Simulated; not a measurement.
# Dielectric response of KF (110) films, part 4 of 5

Wanted: ε of rocksalt KF (110) by finite fields on slabs, and the band edges against the vacuum where run.

Plane-wave DFT, LDA, built-in PAW (set soft_1); PAW set soft_1 (the session's first sound run).

So far, gap on the k-mesh (eV): step 2 (relaxation, 10 atoms, units 5) 4.88; step 10 (relaxation, 16 atoms, units 8) 4.98; step 11 (single point on the relaxed film, 16 atoms, units 8) 4.98; step 12 (atoms held, 16 atoms, units 8, field 0.1 V/Å) 4.30; step 13 (single point, 16 atoms, units 8, field -0.1 V/Å) 4.30.

**14. Response with the atoms held, 16 atoms, units 8**

This step: plane-wave DFT, LDA, built-in PAW (set soft_1); response to a field along the normal, atoms held; PAW set soft_1.

Local field over the applied field, running mean. From the potentials at -0.1 and 0.1 V/Å; running mean over 1.892 Å, taken twice. Local field over applied field against z:

```tsv
z (Å)	local field over applied field
5.0	1.000
5.5	0.999
6.0	0.996
6.5	0.988
7.0	0.966
7.5	0.916
8.0	0.830
8.5	0.718
9.0	0.602
9.5	0.512
10.0	0.462
10.5	0.453
11.0	0.465
11.5	0.481
12.0	0.492
12.5	0.493
13.0	0.488
13.5	0.483
14.0	0.481
14.5	0.482
15.0	0.485
15.5	0.487
16.0	0.486
16.5	0.484
17.0	0.481
17.5	0.482
18.0	0.485
18.5	0.491
19.0	0.494
19.5	0.488
20.0	0.473
20.5	0.457
21.0	0.454
21.5	0.483
22.0	0.554
22.5	0.661
23.0	0.779
23.5	0.879
24.0	0.946
24.5	0.980
25.0	0.993
25.5	0.998
26.0	0.999
26.5	1.000
```

The induced dipole is that of a conductor 7.59 Å thick.

**15. Relaxing the film, 24 atoms, units 12**

This step: plane-wave DFT, LDA, built-in PAW (set soft_1); PAW set soft_1.

System of this step: KF (110), 12 units. The cell holds 24 atoms: 12 K and 12 F. Cell: a = 3.783 Å, b = 5.350 Å, c = 38.807 Å, α = 90.0°, β = 90.0°, γ = 90.0°. It derives from KF (rocksalt KF). Vacuum lies along c.

The next thickness, treated alike, so that differences show the interior and the faces cancel.

input.yaml

```yaml
crystal:
  lattice:
    - [3.78302128, 0.0, 0.0]
    - [0.0, 5.35, 0.0]
    - [0.0, 0.0, 38.8066170364]
  atoms:
    - { symbol: K, position: [0.5, 0.5, 0.2319192109] }
    - { symbol: F, position: [0.5, 0.0, 0.2319192109] }
    - { symbol: K, position: [0.0, 0.0, 0.2806611725] }
    - { symbol: F, position: [0.0, 0.5, 0.2806611725] }
    - { symbol: K, position: [0.5, 0.5, 0.3294031342] }
    - { symbol: F, position: [0.5, 0.0, 0.3294031342] }
    - { symbol: K, position: [0.0, 0.0, 0.3781450959] }
    - { symbol: F, position: [0.0, 0.5, 0.3781450959] }
    - { symbol: K, position: [0.5, 0.5, 0.4268870575] }
    - { symbol: F, position: [0.5, 0.0, 0.4268870575] }
    - { symbol: K, position: [0.0, 0.0, 0.4756290192] }
    - { symbol: F, position: [0.0, 0.5, 0.4756290192] }
    - { symbol: K, position: [0.5, 0.5, 0.5243709808] }
    - { symbol: F, position: [0.5, 0.0, 0.5243709808] }
    - { symbol: K, position: [0.0, 0.0, 0.5731129425] }
    - { symbol: F, position: [0.0, 0.5, 0.5731129425] }
    - { symbol: K, position: [0.5, 0.5, 0.6218549041] }
    - { symbol: F, position: [0.5, 0.0, 0.6218549041] }
    - { symbol: K, position: [0.0, 0.0, 0.6705968658] }
    - { symbol: F, position: [0.0, 0.5, 0.6705968658] }
    - { symbol: K, position: [0.5, 0.5, 0.7193388275] }
    - { symbol: F, position: [0.5, 0.0, 0.7193388275] }
    - { symbol: K, position: [0.0, 0.0, 0.7680807891] }
    - { symbol: F, position: [0.0, 0.5, 0.7680807891] }
kpoints:
  mp_grid: { grid: [8, 6, 1] }
hamiltonian:
  xc: lda
  pseudopotentials: { kind: paw, paw: { folder: soft_1 }, xc_functional: pbe }
scf:
  occupations: { method: fixed }
  convergence: { dr2_threshold: 1.0e-09 }
efield:
  axis: 3
  dipole_correction: true
  ramp_position: 0.97
  ramp_width: 0.06
relax:
  f_tol: 0.003
  max_steps: 100
output:
  write_potential: true
  write_density: true
  volumetric_format: npy
```

Started as:

```bash
> dft run input.yaml --threads 4 --pin off --max-ram 8192MiB --backend cpu --events-out ev --progress --plain --runs-dir out
```

Numbers of over 12 decimals in the logs are rounded to 6 here.

Output:

```text
[...]
Crystal: 24 atoms, lattice volume = 785.413 Å³
Basis set: ecut = 420 eV, 15329 PW (Γ)
Bands: 120, of which v1, the nominal top of the filled ones, is band 96 counted from 1 (95 counted from 0)
Symmetry: 4 space group operations
k-points: 20 of 48
[...]
- { symbol: K, position: [0.500000, 0.500000, 0.614058] }
    - { symbol: F, position: [0.500000, 0.0, 0.614536] }
    - { symbol: K, position: [0.0, 0.0, 0.659690] }
    - { symbol: F, position: [0.0, 0.500000, 0.659008] }
    - { symbol: K, position: [0.500000, 0.500000, 0.706166] }
    - { symbol: F, position: [0.500000, 0.0, 0.707166] }
    - { symbol: K, position: [0.0, 0.0, 0.748985] }
    - { symbol: F, position: [0.0, 0.500000, 0.747716] }
[key lines of the parts left out:]
SCF converged after 5 iterations
Free energy (F): -27511.828949 eV
Fermi energy:    -1.589357 eV
Dipole field:    D = -0.000002 V/Å  (p = -0.000008 e·Å, saw-weighted, corrected)
Work function:   Φ+ = 6.0095 eV   Φ− = 6.0095 eV
```

Elapsed: 6.3 min, on 4 threads of Arm Neoverse V2, shared host; peak memory 2.4 GiB; 25 min of CPU time.

Step by step:

```tsv
step	energy less that of the first step (eV)	largest force component (eV/Å)
1	0.0000	0.4350
2	-0.2343	0.1766
3	-0.3496	0.0806
4	-0.4381	0.0986
5	-0.4817	0.1052
6	-0.4934	0.0133
7	-0.4937	0.0035
8	-0.4937	0.0004
```

The run keeps the 4 symmetry operations that it works with, so distortions that break them were not tested.

The atoms that moved most (Å):

```tsv
atom	dx	dy	dz	length
F2	0.000	0.000	0.790	0.790
F24	0.000	0.000	-0.790	0.790
K23	0.000	0.000	-0.741	0.741
K1	0.000	0.000	0.741	0.741
K3	0.000	0.000	0.511	0.511
K21	0.000	0.000	-0.511	0.511
F22	0.000	0.000	-0.472	0.472
F4	0.000	0.000	0.472	0.472
```

The electron's electrostatic potential energy less the highest filled level oscillates, so the rows of the table below give means over windows of 1.72 Å about each position, cut where the curve ends. Its maxima inside the range that stand out by 2 % of the span (Å: eV): 11.6: 0.999, 13.2: 1.04, 14.9: 1.03, 16.8: 1.03, 18.5: 1.03, 20.3: 1.03, 22.0: 1.03, 23.9: 1.03, 25.6: 1.04, 27.2: 0.999. Its minima: 10.6: 0.0853, 12.4: 0.872, 14.1: 0.588, 15.8: 0.662, 17.7: 0.654, 19.4: 0.640, 21.1: 0.654, 23.0: 0.662, 24.7: 0.588, 26.4: 0.872, 28.2: 0.0853.

Running mean over 1.892 Å of the planar mean; the ramp of the sawtooth is left out. Table of electron's electrostatic potential energy less the highest filled level by z; means over each step:

```tsv
z (Å)	electron's electrostatic potential energy less the highest filled level (eV)
4.31	6.01
6.03	6.01
7.75	5.72
9.47	1.82
11.19	0.609
12.91	0.929
14.63	0.812
16.35	0.840
18.07	0.838
19.79	0.829
21.51	0.836
23.23	0.835
24.95	0.807
26.67	0.934
28.39	0.548
30.11	3.88
31.83	5.99
33.55	6.01
35.27	6.01
```

The relaxation took 8 steps and lowered the energy by 0.49 eV; the largest force on the free atoms ends at 4.5e-4 eV/Å.

The gap is 5.00 eV, with the valence edge 6.01 eV and the conduction edge 1.01 eV under the upper vacuum level.

**16. Comparing the runs**

Times are for 4 threads of Arm Neoverse V2, shared host. The runs compared:

```tsv
no.	units	gap by band count (eV)	ionisation energy, upper face (eV)	electron affinity, upper face (eV)	time	memory (GiB)
1	5	4.883	5.981	1.098	57 s	0.96
2	8	4.985	6.008	1.023	2.1 min	1.5
3	12	5.000	6.009	1.009	6.3 min	2.4
```

The valence density, planar mean (5) oscillates, so the rows of the table below give means over windows of 1.7 Å about each position, cut where the curve ends. Its maxima inside the range that stand out by 2 % of the span (Å: e/Å³): 9.4: 0.793, 10.9: 0.796, 12.8: 0.795, 14.6: 0.796, 16.2: 0.793. Its minima: 10.1: 0.221, 11.9: 0.154, 13.6: 0.154, 15.5: 0.221.

The runs together. Table of valence density, planar mean by z; means over each step:

```tsv
z (Å)	5 (e/Å³)	8 (e/Å³)	12 (e/Å³)
5.95	4.2e-5	2.5e-5	1.2e-5
7.65	0.0155	0.00761	0.00310
9.35	0.455	0.438	0.395
11.05	0.461	0.468	0.480
12.75	0.454	0.450	0.433
14.45	0.458	0.457	0.449
16.15	0.460	0.448	0.437
17.85	0.0204	0.452	0.439
19.55	5.2e-5	0.427	0.434
21.25	0	0.487	0.436
22.95	0	0.0857	0.428
24.65	0	1.8e-4	0.430
```

**17. The relaxed film, single point, 24 atoms, units 12**

The next thickness, treated alike, so that differences show the interior and the faces cancel.

input.yaml

```yaml
crystal:
  lattice:
    - [3.78302128, 0.0, 0.0]
    - [0.0, 5.35, 0.0]
    - [0.0, 0.0, 38.8066170364]
  atoms:
    - { symbol: K, position: [0.5, 0.5, 0.2510147167] }
    - { symbol: F, position: [0.5, 0.0, 0.2522838289] }
    - { symbol: K, position: [0.0, 0.0, 0.2938338645] }
    - { symbol: F, position: [0.0, 0.5, 0.29283425] }
    - { symbol: K, position: [0.5, 0.5, 0.3403098775] }
    - { symbol: F, position: [0.5, 0.0, 0.3409919391] }
    - { symbol: K, position: [0.0, 0.0, 0.385942698] }
    - { symbol: F, position: [0.0, 0.5, 0.3854636569] }
    - { symbol: K, position: [0.5, 0.5, 0.4314204792] }
    - { symbol: F, position: [0.5, 0.0, 0.4317675401] }
    - { symbol: K, position: [0.0, 0.0, 0.4772833566] }
    - { symbol: F, position: [0.0, 0.5, 0.4769928512] }
    - { symbol: K, position: [0.5, 0.5, 0.5227166581] }
    - { symbol: F, position: [0.5, 0.0, 0.5230071237] }
    - { symbol: K, position: [0.0, 0.0, 0.5685794749] }
    - { symbol: F, position: [0.0, 0.5, 0.5682325553] }
    - { symbol: K, position: [0.5, 0.5, 0.6140575057] }
    - { symbol: F, position: [0.5, 0.0, 0.6145362443] }
    - { symbol: K, position: [0.0, 0.0, 0.6596899297] }
    - { symbol: F, position: [0.0, 0.5, 0.6590082844] }
    - { symbol: K, position: [0.5, 0.5, 0.7061662312] }
    - { symbol: F, position: [0.5, 0.0, 0.707165554] }
    - { symbol: K, position: [0.0, 0.0, 0.7489850412] }
    - { symbol: F, position: [0.0, 0.5, 0.7477163389] }
kpoints:
  mp_grid: { grid: [8, 6, 1] }
hamiltonian:
  xc: lda
  pseudopotentials: { kind: paw, paw: { folder: soft_1 }, xc_functional: pbe }
scf:
  occupations: { method: fixed }
  convergence: { dr2_threshold: 1.0e-09 }
efield:
  axis: 3
  dipole_correction: true
  ramp_position: 0.97
  ramp_width: 0.06
output:
  eigenvalues: true
  dos: { projected: true, e_range: [-7, 7] }
  write_potential: true
  write_density: true
  volumetric_format: npy
checkpoint:
  write: end12.run
  compress: false
  write_wavefunctions: false
```

Output:

```text
[...]
Crystal: 24 atoms, lattice volume = 785.413 Å³
Basis set: ecut = 420 eV, 15329 PW (Γ)
Bands: 120, of which v1, the nominal top of the filled ones, is band 96 counted from 1 (95 counted from 0)
Symmetry: 4 space group operations
k-points: 20 of 48
[...]
k-point 1: bands = [... 92 lower, -1.7443, -1.7437, -1.5950, -1.5950, 3.5822, 3.5877, 4.3599, 4.6515, ... 20 higher]
  k-point 2: bands = [... 92 lower, -1.7539, -1.7536, -1.6064, -1.6063, 4.0180, 4.0208, 5.0068, 5.1133, ... 20 higher]
  k-point 19: bands = [... 92 lower, -1.7887, -1.7887, -1.6474, -1.6474, 6.1093, 6.1094, 6.6328, 6.6328, ... 20 higher]
[key lines of the parts left out:]
SCF converged after 11 iterations
Free energy (F): -27511.828949 eV
Fermi energy:    -1.589366 eV
Dipole field:    D = -0.000003 V/Å  (p = -0.000012 e·Å, saw-weighted, corrected)
Work function:   Φ+ = 6.0095 eV   Φ− = 6.0095 eV
```

The job ended after 84 s (4 threads; peak memory 3 GiB).

The electron's electrostatic potential energy less the highest filled level oscillates, so the rows of the table below give means over windows of 1.72 Å about each position, cut where the curve ends. Its maxima inside the range that stand out by 2 % of the span (Å: eV): 11.6: 0.999, 13.2: 1.04, 14.9: 1.03, 16.8: 1.03, 18.5: 1.03, 20.3: 1.03, 22.0: 1.03, 23.9: 1.03, 25.6: 1.04, 27.2: 0.999. Its minima: 10.6: 0.0853, 12.4: 0.872, 14.1: 0.588, 15.8: 0.662, 17.7: 0.654, 19.4: 0.640, 21.1: 0.654, 23.0: 0.662, 24.7: 0.588, 26.4: 0.872, 28.2: 0.0853.

Running mean over 1.892 Å of the planar mean; the ramp of the sawtooth is left out. Electron's electrostatic potential energy less the highest filled level against z; means over each step:

z (Å), electron's electrostatic potential energy less the highest filled level (eV) and a bar:
```
     4.31       6.01 ##############################
     6.03       6.01 ##############################
     7.75       5.72 ############################
     9.47       1.82 #######
    11.19       0.61 
    12.91       0.93 ##
    14.63       0.81 #
    16.35       0.84 ##
    18.07       0.84 ##
    19.79       0.83 ##
    21.51       0.84 ##
    23.23       0.84 ##
    24.95       0.81 #
    26.67       0.93 ##
    28.39       0.55 
    30.11       3.88 ##################
    31.83       5.99 ##############################
    33.55       6.01 ##############################
    35.27       6.01 ##############################
```

The gap is 5.00 eV, with the valence edge 6.01 eV and the conduction edge 1.01 eV under the upper vacuum level.

**18. Single point, 24 atoms, units 12, field 0.1 V/Å**

input.yaml, as its differences from that of step 17:

```diff
@@ -37,3 +37,3 @@
   occupations: { method: fixed }
-  convergence: { dr2_threshold: 1.0e-09 }
+  convergence: { dr2_threshold: 1.0e-10 }
 efield:
@@ -43,5 +43,4 @@
   ramp_width: 0.06
+  amplitude: 0.1
 output:
-  eigenvalues: true
-  dos: { projected: true, e_range: [-7, 7] }
   write_potential: true
@@ -49,5 +48 @@
   volumetric_format: npy
-checkpoint:
-  write: end12.run
-  compress: false
-  write_wavefunctions: false
```

Output:

```text
[...]
Crystal: 24 atoms, lattice volume = 785.413 Å³
Basis set: ecut = 420 eV, 15329 PW (Γ)
Bands: 120, of which v1, the nominal top of the filled ones, is band 96 counted from 1 (95 counted from 0)
Symmetry: 4 space group operations
k-points: 20 of 48
[...]
k-point 0: bands = [... 92 lower, -1.9464, -1.2910, -1.2764, -1.1314, 2.8275, 3.7604, 3.9415, 4.0920, ... 20 higher]
  k-point 1: bands = [... 92 lower, -2.0173, -1.3787, -1.2943, -1.1371, 2.9883, 3.9268, 4.1365, 4.3232, ... 20 higher]
  k-point 2: bands = [... 92 lower, -2.0284, -1.5700, -1.3041, -1.1484, 3.4126, 4.3740, 4.5977, 4.9595, ... 20 higher]
  k-point 19: bands = [... 92 lower, -2.0145, -1.6200, -1.3348, -1.1817, 5.5573, 6.1335, 6.2424, 6.6560, ... 20 higher]
[key lines of the parts left out:]
SCF converged after 12 iterations
Free energy (F): -27511.835234 eV
Fermi energy:    -1.131388 eV
Dipole field:    D = 0.028961 V/Å  (p = 0.125706 e·Å, saw-weighted, corrected)
```

Elapsed: 87 s, on 4 threads; peak memory 3 GiB.

The dipole is 0.126 e·Å, and the gap on the mesh 3.959 eV.

**19. Atoms held, 24 atoms, units 12, field -0.1 V/Å**

input.yaml, as its differences from that of step 18:

```diff
@@ -43,3 +43,3 @@
   ramp_width: 0.06
-  amplitude: 0.1
+  amplitude: -0.1
 output:
```

Output:

```text
[...]
Crystal: 24 atoms, lattice volume = 785.413 Å³
Basis set: ecut = 420 eV, 15329 PW (Γ)
Bands: 120, of which v1, the nominal top of the filled ones, is band 96 counted from 1 (95 counted from 0)
Symmetry: 4 space group operations
k-points: 20 of 48
[...]
k-point 0: bands = [... 92 lower, -1.9464, -1.2910, -1.2764, -1.1314, 2.8275, 3.7608, 3.9415, 4.0921, ... 20 higher]
  k-point 1: bands = [... 92 lower, -2.0173, -1.3788, -1.2944, -1.1371, 2.9883, 3.9273, 4.1365, 4.3232, ... 20 higher]
  k-point 2: bands = [... 92 lower, -2.0284, -1.5700, -1.3042, -1.1485, 3.4126, 4.3744, 4.5977, 4.9595, ... 20 higher]
  k-point 19: bands = [... 92 lower, -2.0145, -1.6201, -1.3349, -1.1818, 5.5573, 6.1335, 6.2424, 6.6560, ... 20 higher]
[key lines of the parts left out:]
SCF converged after 12 iterations
Free energy (F): -27511.835235 eV
Fermi energy:    -1.131421 eV
Dipole field:    D = -0.028965 V/Å  (p = -0.125721 e·Å, saw-weighted, corrected)
```

It took 87 s on 4 threads; peak memory 3 GiB; 5.7 min of CPU time.

The dipole is -0.126 e·Å, and the gap on the mesh 3.959 eV.

**20. Response with the atoms held, 24 atoms, units 12**

This step: plane-wave DFT, LDA, built-in PAW (set soft_1); response to a field along the normal, atoms held; PAW set soft_1.

Local field over the applied field, running mean. From the potentials at -0.1 and 0.1 V/Å; running mean over 1.892 Å, taken twice. Local field over applied field against z:

z (Å), local field over applied field and a bar from the least value:
```
        5      1.000 ##############################
        6      0.998 ##############################
        7      0.979 #############################
        8      0.875 #######################
        9      0.656 ###########
       10      0.481 #
       11      0.457 
       12      0.488 ##
       13      0.491 ##
       14      0.482 ##
       15      0.483 ##
       16      0.486 ##
       17      0.485 ##
       18      0.484 ##
       19      0.485 ##
       20      0.485 ##
       21      0.484 ##
       22      0.485 ##
       23      0.486 ##
       24      0.482 ##
       25      0.483 ##
       26      0.493 ##
       27      0.483 ##
       28      0.453 
       29      0.503 ###
       30      0.702 ##############
       31      0.906 #########################
       32      0.986 #############################
       33      0.998 ##############################
       34      1.000 ##############################
```

The induced dipole is that of a conductor 11.24 Å thick.

**21. Relaxing in the field, 24 atoms, units 12, field 0.05 V/Å**

This step: plane-wave DFT, LDA, built-in PAW (set soft_1); PAW set soft_1.

The same pair of relaxations in the field for this thickness.

input.yaml, as its differences from that of step 19:

```diff
@@ -43,3 +43,6 @@
   ramp_width: 0.06
-  amplitude: -0.1
+  amplitude: 0.05
+relax:
+  f_tol: 0.0006
+  max_steps: 70
 output:
```

Output:

```text
[...]
Crystal: 24 atoms, lattice volume = 785.413 Å³
Basis set: ecut = 420 eV, 15329 PW (Γ)
Bands: 120, of which v1, the nominal top of the filled ones, is band 96 counted from 1 (95 counted from 0)
Symmetry: 4 space group operations
k-points: 20 of 48
[...]
- { symbol: F, position: [0.0, 0.500000, 0.568148] }
    - { symbol: K, position: [0.500000, 0.500000, 0.614097] }
    - { symbol: F, position: [0.500000, 0.0, 0.614499] }
    - { symbol: K, position: [0.0, 0.0, 0.659808] }
    - { symbol: F, position: [0.0, 0.500000, 0.658889] }
    - { symbol: K, position: [0.500000, 0.500000, 0.706165] }
    - { symbol: F, position: [0.500000, 0.0, 0.707174] }
    - { symbol: K, position: [0.0, 0.0, 0.749139] }
    - { symbol: F, position: [0.0, 0.500000, 0.747559] }
[key lines of the parts left out:]
SCF converged after 5 iterations
Free energy (F): -27511.831512 eV
Fermi energy:    -1.506483 eV
Dipole field:    D = 0.023620 V/Å  (p = 0.102521 e·Å, saw-weighted, corrected)
```

The job ended after 3.8 min (4 threads; peak memory 2.4 GiB; 15 min of CPU time).

Step by step:

```tsv
step	energy less that of the first step (eV)	largest force component (eV/Å)
1	0.0000	0.0290
2	-0.0002	0.0311
3	-0.0006	0.0193
4	-0.0010	0.0010
5	-0.0010	0.0003
```

Forces are held to the 4 operations that the run works with; a distortion that breaks them can't arise in this run.

The relaxed structure:

```xyz
24
Lattice="3.7830 0.0000 0.0000 0.0000 5.3500 0.0000 0.0000 0.0000 38.8066" Properties=species:S:1:pos:R:3
K     1.8915    2.6750    9.7467
F     1.8915    0.0000    9.7840
K     0.0000    0.0000   11.4025
F     0.0000    2.6750   11.3641
K     1.8915    2.6750   13.2107
F     1.8915    0.0000   13.2282
K     0.0000    0.0000   14.9789
F     0.0000    2.6750   14.9570
K     1.8915    2.6750   16.7453
F     1.8915    0.0000   16.7521
K     0.0000    0.0000   18.5243
F     0.0000    2.6750   18.5081
K     1.8915    2.6750   20.2875
F     1.8915    0.0000   20.2936
K     0.0000    0.0000   22.0681
F     0.0000    2.6750   22.0479
K     1.8915    2.6750   23.8310
F     1.8915    0.0000   23.8466
K     0.0000    0.0000   25.6049
F     0.0000    2.6750   25.5693
K     1.8915    2.6750   27.4039
F     1.8915    0.0000   27.4430
K     0.0000    0.0000   29.0716
F     0.0000    2.6750   29.0102
```

The relaxation took 5 steps and lowered the energy by 9.9e-4 eV; the largest force on the free atoms ends at 2.8e-4 eV/Å.

The dipole is 0.103 e·Å, and the gap on the mesh 4.794 eV.

[end of part 4 of 5]

[Logs are printed without paths, hosts, clocks, repeated set-up lines and the standing remarks that a program may print on its own settings, such as how far it seeks lower states.]

[Hosts, paths, dates, database ids (printed as entryN), source tags and the programs' standing remarks are cut or masked in the printed files.]

[Maps of the electrostatic potential energy from the program leave out the sawtooth potential of an applied field or a dipole correction, so their vacuum need not be flat; planar profiles and work functions include it.]
